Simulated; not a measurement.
### Simulated STM of 1T-ZrSSe, 2 layers, AB

The cell holds 6 atoms: 2 Se, 2 Zr and 2 S. Its edges and angles: a = 3.740 Å, b = 3.740 Å, c = 26.655 Å, α = 90.0°, β = 90.0°, γ = 120.0°. Vacuum lies along c.

* method: plane-wave DFT, r2SCAN-D4, built-in PAW; Tersoff-Hamann images (and 1 further level or step)
* program: unnamed code
* settings of one run: cutoff 500 eV, 18×18×1 k-mesh, smearing width 0.05 eV, surface 1T-ZrSSe, 2 layers, AB, biases (-0.8, -2, -3, 0.8, 2, 3) V, heights (3.5) Å
* cost: 4 runs, 10 min in all on 4 threads of Arm Neoverse N1, shared host (the runs of this entry)
* notes: The program’s warnings: xc potential rough in thin density. The in-plane cell was held at the value typed in, not relaxed. Spin-orbit coupling is left out.
* filled states, sample bias -0.8 V, setpoint the mean density at 3.5 Å: corrugation 0.084 Å, highest 0.9 Å off the nearest upper atom (S)
* filled states, sample bias -2 V, setpoint the mean density at 3.5 Å: corrugation 0.38 Å, highest over S
* filled states, sample bias -3 V, setpoint the mean density at 3.5 Å: corrugation 0.42 Å, highest over S
* empty states, sample bias +0.8 V, setpoint the mean density at 3.5 Å: corrugation 0.62 Å, highest over S
* empty states, sample bias +2 V, setpoint the mean density at 3.5 Å: corrugation 0.38 Å, highest over S
* empty states, sample bias +3 V, setpoint the mean density at 3.5 Å: corrugation 0.33 Å, highest over S

The bright spots lie over a point to the side of S or, by bias and height, over S in the filled states and over S in the empty states, with corrugations from 0.084 to 0.62 Å. Between 3 and 5 Å the density falls as exp(−2κz) with κ from 1.06 to 1.50 Å⁻¹, so the current drops by a factor of 8.4 to 20 per ångström.

[Hosts, paths, dates, database ids (printed as entryN), source tags and the programs' standing remarks are cut or masked in the printed files.]
